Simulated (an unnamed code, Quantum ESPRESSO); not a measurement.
# Evanescent states of MgSe, zinc blende type, lattice constant set to 5.9 Å, part 3 of 4

Aim: how fast states decay in the gap of MgSe, zinc blende type, lattice constant set to 5.9 Å.

Quantum ESPRESSO 7.5; plane-wave DFT, LDA, GBRV ultrasoft pseudopotentials; cross-check by the unnamed code with PAW datasets.

So far. Step 2 (Self-consistent run): The run needed 9 iterations to bring the estimated error under 1e-09 Ry.

The structure was built from a prototype and need not be the compound's stable phase.

## 3. Complex bands with pwcond.x (continued)

Level of this step: complex band structure by pwcond; plane-wave DFT, LDA, GBRV ultrasoft pseudopotentials (Quantum ESPRESSO).

K across = (1/2, 1/2) in the cell's reciprocal vectors; values within 0.0025 1/Å of each other count once, columns are sorted by size at each energy, a dash where no further value was kept. The Im kz of the slowest decaying states by energy, zero at the highest filled level of the SCF mesh:

```
energy (eV)  decay 1 (Å⁻¹)  decay 2 (Å⁻¹)  decay 3 (Å⁻¹)
      -2.04           0.07          0.423           1.91
      -1.70          0.286           1.89           2.04
      -1.36           1.86           2.03              -
      -1.02          0.147           0.19           1.84
      -0.68          0.258          0.303           1.82
      -0.34          0.317          0.349           1.79
       0.00          0.354           0.37           1.77
       0.34          0.378           1.74           1.93
       0.68          0.376          0.393           1.72
       1.02          0.367          0.401           1.69
       1.36          0.351          0.403           1.67
       1.53          0.341          0.402           1.65
       1.87          0.315          0.397           1.63
       2.21          0.281          0.387           1.60
       2.55          0.236          0.372           1.57
       2.89          0.172          0.353           1.54
       3.23          0.031          0.328           1.51
       3.57          0.296           1.48           1.74
       3.91          0.256           1.45           1.72
       4.25          0.203           1.42           1.69
       4.59           0.12           1.39           1.67
       4.93           1.36           1.65           1.68
```

K across = (1/4, 0) in the cell's reciprocal vectors; values within 0.0025 1/Å of each other count once, columns are sorted by size at each energy, a dash where no further value was kept. Table of Im kz of the slowest decaying states by energy, zero at the highest filled level of the SCF mesh:

```
energy (eV)  decay 1 (Å⁻¹)  decay 2 (Å⁻¹)  decay 3 (Å⁻¹)
      -2.04          0.027          0.746           1.07
      -1.87          0.695           1.05           1.48
      -1.53          0.572           1.01           1.44
      -1.36          0.095          0.494          0.996
      -1.02          0.142          0.247          0.959
      -0.85          0.142           0.94           1.37
      -0.68          0.124          0.921           1.35
      -0.34          0.883           1.31           1.39
      -0.17          0.068          0.864           1.29
       0.00          0.161           0.17          0.844
       0.17          0.209          0.314          0.825
       0.34          0.244          0.399          0.805
       0.68           0.29          0.511          0.766
       0.85          0.306          0.552          0.746
       1.02          0.319          0.587          0.725
       1.36          0.336          0.646          0.684
       1.53          0.342          0.662          0.672
       1.87          0.346          0.618          0.723
       2.04          0.345          0.595          0.751
       2.21          0.343          0.571          0.791
       2.55          0.332           0.52          0.834
       2.72          0.324          0.493          0.826
       3.06            0.3          0.433          0.806
       3.23          0.284          0.399          0.796
       3.57          0.237           0.32          0.771
       3.74          0.201           0.27          0.758
       3.91          0.141          0.207          0.745
       4.25          0.185          0.715          0.869
       4.42          0.221          0.699          0.839
       4.76          0.015          0.251          0.664
       4.93          0.101          0.256          0.645
```

## 4. Complex bands with pwcond.x, with ewind = 6.0 and epsproj = 1e-07

How much does a setting matter? One run is repeated with a change.

File cbs.w.in:

```
&inputcond
  outdir = './out'
  prefixl = 'scf'
  band_file = 'cbs.w'
  ikind = 0
  ewind = 6.0
  epsproj = 1e-07
  nz1 = 7
  energy0 = 4.93
  denergy = -0.17
/
4
  0.00000000 0.00000000 1.00000000
  0.50000000 0.00000000 1.00000000
  0.50000000 0.50000000 1.00000000
  0.25000000 0.00000000 1.00000000
42
```

On the command line:

```console
OMP_NUM_THREADS=1 mpirun -n 2 pwcond.x -in cbs.w.in > cbs.w.out
```

What it wrote:

```text
[banner, memory and clock lines left out]
Program PWCOND v.7.5 starts
[citation notice left out]

[...]
./out/scf.save/

     IMPORTANT: XC functional enforced from input :
     Exchange-correlation= PZ
                           (   1   1   0   0   0   0   0)
     Any further DFT definition will be discarded
     Please, verify this is what you really want

     Reading collected, re-writing distributed wavefunctions

===== INPUT FILE containing the left lead =====

     GEOMETRY:

     lattice parameter (alat)  =       7.8838  a.u.
     the volume                =     692.9831 (a.u.)^3
     the cross section         =      62.1544 (a.u.)^2
     l of the unit cell        =       1.4142 (alat)
     number of atoms/cell      =            4
     number of atomic types    =            2

     crystal axes: (cart. coord. in units of alat)
               a(1) = (  1.0000  0.0000  0.0000 )
               a(2) = (  0.0000  1.0000  0.0000 )
               a(3) = (  0.0000  0.0000  1.4142 )

   Cartesian axes

     site n.     atom                  positions (alat units)
          1        Mg     tau(  1)=(  0.0000  0.0000  1.4142  )
          2        Se     tau(  2)=(  0.5000  0.0000  0.3536  )
          3        Mg     tau(  3)=(  0.5000  0.5000  0.7071  )
          4        Se     tau(  4)=(  0.0000  0.5000  1.0607  )

     nr1s                      =           32
     nr2s                      =           32
     nr3s                      =           45
     nr1sx                     =           32
     nr2sx                     =           32
     nr3sx                     =           45
     nr1                       =           36
     nr2                       =           36
     nr3                       =           54
     nr1x                      =           36
     nr2x                      =           36
     nr3x                      =           54

 _______________________________
  Radii of nonlocal spheres:

     type       ibeta     ang. mom.          radius (alat units)
       Mg         1         0                    0.1921
       Mg         2         0                    0.1921
       Mg         3         0                    0.1921
       Mg         4         1                    0.1921
       Mg         5         1                    0.1921
       Mg         6         2                    0.1921
       Mg         7         2                    0.1921
       Se         1         0                    0.2293
       Se         2         0                    0.2293
       Se         3         1                    0.2293
       Se         4         1                    0.2293
       Se         5         2                    0.2293
       Se         6         2                    0.2293
----- General information -----

----- Complex band structure calculation -----

     nrx                       =           32
     nry                       =           32
     nz1                       =            7

     energy0               =         4.9E+00
     denergy               =        -1.7E-01
     nenergy               =         42
     ecut2d                =         4.0E+01
     ewind                 =         6.0E+00
     epsproj               =         1.0E-07

     number of k_|| points=    4
                       cryst. coord.
        k(    1) = (   0.0000000   0.0000000), wk =   0.2500000
        k(    2) = (   0.5000000   0.0000000), wk =   0.2500000
        k(    3) = (   0.5000000   0.5000000), wk =   0.2500000
        k(    4) = (   0.2500000   0.0000000), wk =   0.2500000
----- Information about left lead -----

     nocros                   =           19
     noins                    =           55
     norb                     =           93
     norbf                    =           93
     nrz                      =           45

      iorb      type   ibeta   ang. mom.   m       position (alat)
        1        1       1        0        1   taunew(   1)=(  0.0000  0.0000  0.0000)
        2        1       2        0        1   taunew(   2)=(  0.0000  0.0000  0.0000)
[...]
93        1       7        2        5   taunew(  93)=(  0.0000  0.0000  1.4142)
 ngper, shell number =          193          29
 ngper, n2d =          193         193
---  E-Ef =    4.9300000  k =    0.0000000   0.0000000
---  ie =          1  ik =          1
 Nchannels of the left tip =            1
 Right moving states:
   k1(2pi/a)   k2(2pi/a)   E-Ef (eV)
   0.2129281   0.0000000   4.9300000
 Left moving states:
   k1(2pi/a)   k2(2pi/a)   E-Ef (eV)
  -0.2129281  -0.0000000   4.9300000

---  E-Ef =    4.7600000  k =    0.0000000   0.0000000
---  ie =          2  ik =          1
 Nchannels of the left tip =            0
 Right moving states:
   k1(2pi/a)   k2(2pi/a)   E-Ef (eV)
 Left moving states:
   k1(2pi/a)   k2(2pi/a)   E-Ef (eV)
[... further energies and points left out ...]
---  E-Ef =   -1.8700000  k =    0.2500000   0.0000000
---  ie =         41  ik =          4
 Nchannels of the left tip =            2
 Right moving states:
   k1(2pi/a)   k2(2pi/a)   E-Ef (eV)
   0.1195933   0.0000000  -1.8700000
  -0.1849767  -0.0000000  -1.8700000
 Left moving states:
   k1(2pi/a)   k2(2pi/a)   E-Ef (eV)
  -0.1195933   0.0000000  -1.8700000
   0.1849767   0.0000000  -1.8700000

---  E-Ef =   -2.0400000  k =    0.2500000   0.0000000
---  ie =         42  ik =          4
 Nchannels of the left tip =            1
 Right moving states:
   k1(2pi/a)   k2(2pi/a)   E-Ef (eV)
  -0.2402628  -0.0000000  -2.0400000
 Left moving states:
   k1(2pi/a)   k2(2pi/a)   E-Ef (eV)
   0.2402628   0.0000000  -2.0400000

[...]
```

Hardware: 2 MPI ranks of AMD EPYC 9R14 (Zen 4), shared host.

Beside the run it was changed from:

```
                                       quantity  this run  unchanged run  difference
peak of the smallest κ at the zone centre (Å⁻¹)     0.177          0.177           0
       peak of the smallest κ at (1/2, 0) (Å⁻¹)     0.325          0.325           0
     peak of the smallest κ at (1/2, 1/2) (Å⁻¹)     0.378          0.378           0
```

The physical values in this table stay within 0.05 %.

(Continued in part 4 of 4.)

[Logs are printed without paths, hosts, clocks, repeated set-up lines and the standing remarks that a program may print on its own settings, such as how far it seeks lower states.]

[Hosts, paths, dates, database ids (printed as entryN), source tags and the programs' standing remarks are cut or masked in the printed files.]

[Maps of the electrostatic potential energy from the unnamed code leave out the sawtooth potential of an applied field or a dipole correction, so their vacuum need not be flat; planar profiles and work functions include it.]
